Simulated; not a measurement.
# A thicker film of AlP (110) from five thinner ones

In a field along its normal an insulating film takes a dipole p. Written as a length, p/(ε₀AE), it should grow by 1 − 1/ε for each ångström added.

How it was computed: unnamed code, plane waves with PAW datasets (the program's set soft_2), PBE; zincblende films relaxed at a bulk in-plane lattice constant near the measured one, then held in weak fields of both signs with a dipole correction (A is the cell's area, E the outer field).

```
     run  distance between the outer atoms (Å)  p/(ε₀AE) (Å)
 5 units                                 8.206         9.401
 6 units                                10.185        11.141
 8 units                                14.096        14.571
 9 units                                16.051        16.287
12 units                                21.926        21.441
16 units                                29.757             ?
```

**Question.** What value belongs in the row marked “?”, and how far can the other rows tell?

A least-squares line through the 5 rows shown has slope 0.8775 and intercept 2.2018; no row lies more than 0.002 Å off it. That slope means ε = 1/(1 − 0.8775) = 8.16. At 29.757 it gives 0.8775 × 29.757 + 2.2018 = 28.314 Å, beyond the rows fitted. Rounding and scatter of the rows alone allow about ±0.004 Å there.

The run itself gives 28.314 Å: a miss of 0.000 Å, or 0.0 % of the value. The length is met to within 1 %, though ε is more sensitive than the length: the two thickest films give ε = 8.17.

Caveats: This is the electronic response alone. A unit is one step of the cut along the normal (a plane, a pair of planes or a cell), and the layers relax along it, away from their bulk spacing where the functional's lattice constant differs from the one held.

Measured cost of this study's runs, whether or not they are used above (AlP), all on 8 threads of Arm Neoverse V1, shared host:

| run | level | atoms | k-mesh | cutoff | runs | wall time |
| --- | --- | --- | --- | --- | --- | --- |
| relaxation of atoms | PBE | 10 to 32 | 8×6×1 | 420 eV | 12 | 13 s to 3.5 min each |
| SCF | PBE | 10 to 32 | 8×6×1 | 420 eV | 17 | 6.4 to 57 s each |
| SCF and DOS | PBE | 32 | 8×6×1 | 420 eV | 1 | 54 s |
| SCF and bands | PBE | 2 | 10×10×10 | 420 eV | 1 | 0.93 s |
| align-bands (post-processing) | PBE | 32 | – | – | 2 | 0.06 to 0.08 s each |
| SCF | HSE06 | 2 | 6×6×6 | 420 eV | 1 | 2.3 s |

[Logs are printed without paths, hosts, clocks, repeated set-up lines and the standing remarks that a program may print on its own settings, such as how far it seeks lower states.]
